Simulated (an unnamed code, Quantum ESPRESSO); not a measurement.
# STM maps of 1T-HfTe2, 1 layer, part 3 of 3

Wanted: constant-height and constant-current maps of 1T-HfTe2, 1 layer.

Quantum ESPRESSO 7.5; plane-wave DFT, LDA, GBRV ultrasoft pseudopotentials; geometry and cross-check by the unnamed code with PAW datasets.

So far. Step 2 (Relaxation with the unnamed code): The relaxation lowers the energy by 41 meV an atom. Step 4 (Potential by pp.x): The vacuum is flat to 0.1 meV/Å, so its level is well defined. Inside the slab the curve depends on the local part of the pseudopotentials; only the vacuum level has a meaning of its own.

### Step 10. Cross-check with the unnamed code (continued)

Tip height over the top atom over a1 and a2. Window -1 to 0 eV about the Fermi level; constant current, set by the mean density at 3.5 Å.

Ten even steps from '0' (3.12 Å) to '9' (3.72 Å):
```
001234556777777777655432100
012345667788888877665432100
123456677888888877665432111
234566788899998887665432111
345667888999998887665432222
456678899999999887665432223
556788999999999887655433334
567788999999998877654433344
677889999999998877654433445
678899999999998876554444455
778899999999988776544444456
778899999999887765544444556
778899999998877665444444566
778888998888776655444445566
778888888887766554444445566
777788887777665544333445566
677777777766555443333445556
666666666655544433333444555
556666655554444433334444455
555555554444444433344444444
444444444444444444444444444
333333333344444444444443333
222222233344445555444433322
111112233444555555544433221
000112234455566665554432211
000112344556666666554432110
000123455667777776655432100
```
Columns: a1 from 0 to 0.963; rows upwards: a2 from 0 to 0.963.

Tip height over the top atom over a1 and a2. Window 0 to 1 eV about the Fermi level; constant current, set by the mean density at 2.5 Å.

Ten even steps from '_' (1.51 Å) to '@' (2.86 Å):
```
____..::==++****####%%%%%%%%%%%%%%####****++==::..____
__..::==++****####%%%%%%%%%%%%%%%%####****++==::..____
..::==++****##%%%%%%%%@@@@@@%%%%%%%%##****++==::..____
::==++****##%%%%%%@@@@@@@@@@@@%%%%%%##****++==::......
==++****##%%%%%%@@@@@@@@@@@@@@%%%%%%##****++==--::::--
++****##%%%%@@@@@@@@@@@@@@@@@@@@%%%%##****++==--::--==
++**##%%%%%%@@@@@@@@@@@@@@@@@@%%%%%%##**++++==----==++
**####%%%%@@@@@@@@@@@@@@@@@@@@%%%%####**++==========++
####%%%%@@@@@@@@@@@@@@@@@@@@@@%%%%####**++========++**
##%%%%%%@@@@@@@@@@@@@@@@@@@@%%%%%%##****++======++****
##%%%%@@@@@@@@@@@@@@@@@@@@@@%%%%####**++++====++++**##
##%%%%@@@@@@@@@@@@@@@@@@@@%%%%####****++++++++++****##
%%%%%%@@@@@@@@@@@@@@@@@@%%%%%%####**++++++++++++**####
%%%%%%%%@@@@@@@@@@@@%%%%%%%%####****++++++++++****####
##%%%%%%%%%%@@%%%%%%%%%%######****++++++++++++****####
##%%%%%%%%%%%%%%%%%%%%######****++++++==++++++****####
######%%%%%%%%%%########******++++++====++++++******##
####################******++++++++======++++++++******
**********************++++++++++========++++++++++****
++************++++++++++++++++++++++++++++++++++++++++
++++++++++++++++========++++++++++++++++++++========++
========================++++++++++++++++++============
::::::::::------======++++++********++++++======------
..........::::--====++++**************++++====--::::..
________..::--====++******########******++====--::..__
________..--==++++****##############****++++==--..____
______..::==++++**########%%%%########**++++==::..____
```
Columns: a1 from 0 to 0.963; rows upwards: a2 from 0 to 0.963.

### Step 11. SCF with pw.x, with nosym = True

A sensitivity test on the input.

Level of this step: plane-wave DFT, LDA, GBRV ultrasoft pseudopotentials (Quantum ESPRESSO 7.5).

scf.w0.in reads:

```
&control
  prefix = 'scf.w0'
  outdir = './out'
  pseudo_dir = './pseudo'
  calculation = 'scf'
  tprnfor = .true.
/
&system
  ibrav = 0
  nat = 3
  ntyp = 2
  ecutwfc = 40
  ecutrho = 200
  occupations = 'smearing'
  smearing = 'gaussian'
  degauss = 0.01
  nosym = .true.
/
&electrons
  conv_thr = 1e-07
  mixing_beta = 0.4
  electron_maxstep = 120
  mixing_mode = 'local-TF'
/
ATOMIC_SPECIES
  Te  127.6000  te_lda_v1.uspp.F.UPF
  Hf  178.4900  hf_lda_v1.uspp.F.UPF
CELL_PARAMETERS angstrom
  3.96999999998602 0.00000000000000 0.00000000000000
  -1.98499999999301 3.43812085301211 0.00000000000000
  0.00000000000000 0.00000000000000 19.79314732990000
ATOMIC_POSITIONS crystal
  Te  0.666666666667 0.333333333333 0.410368856655
  Hf  0.000000000000 0.000000000000 0.500000000000
  Te  0.333333333333 0.666666666667 0.589631143345
K_POINTS automatic
  12 12 1 0 0 0
```

Launch:

```bash
$ OMP_NUM_THREADS=1 mpirun -n 4 pw.x -nk 4 -in scf.w0.in > scf.w0.out
```

Beside the run it was changed from:

```tsv
quantity	this run	unchanged run	difference
free energy (eV)	-2881.943	-2881.943	-8.2e-7
SCF iterations	28	25
```

The free energy moves by -0.00027 meV an atom.

### Step 12. Summary of results

| Item | Value |
| --- | --- |
| corrugation, -1 to 0 eV, current set at 3.5 Å | 0.49 Å |
| corrugation, 0 to 1 eV, current set at 2.5 Å | 1.29 Å |
| corrugation, 0 to 1 eV, current set at 3.5 Å | 0.58 Å |
| corrugation, 0 to 2.2 eV, current set at 2.5 Å | 0.79 Å |
| corrugation, 0 to 2.2 eV, current set at 3.5 Å | 0.31 Å |
| work function | 5.01 eV |

**Reading.** The largest range of heights, 1.29 Å, belongs to the window 0 to 1 eV. For filled states (-1 to 0 eV) the brightest point lies 0.0 Å, in the plane, from a top Te atom, and the map's contrast (largest over least) is 8.7. For empty states (0 to 1 eV) the brightest point lies 0.0 Å, in the plane, from a top Te atom, and the map's contrast (largest over least) is 8.6. A free electron at the Fermi level would decay with κ = 0.512 √5.01 = 1.15 1/Å; the first window decays with 1.25 1/Å, as deeper states and momentum along the surface both add to κ. Corrugations from the two codes differ by at most 0.11 Å; the cause was not traced. The unnamed code ran under PBE. The images are Tersoff-Hamann maps for an s-wave tip at heights below those of a real microscope, with no tip-induced band bending. Spin-orbit coupling is left out; depending on the atoms that carry the levels of interest, it can split and shift them by tenths of an eV to an eV or more.

[Logs are printed without paths, hosts, clocks, repeated set-up lines and the standing remarks that a program may print on its own settings, such as how far it seeks lower states.]

[Hosts, paths, dates, database ids (printed as entryN), source tags and the programs' standing remarks are cut or masked in the printed files.]

[Maps of the electrostatic potential energy from the unnamed code leave out the sawtooth potential of an applied field or a dipole correction, so their vacuum need not be flat; planar profiles and work functions include it.]
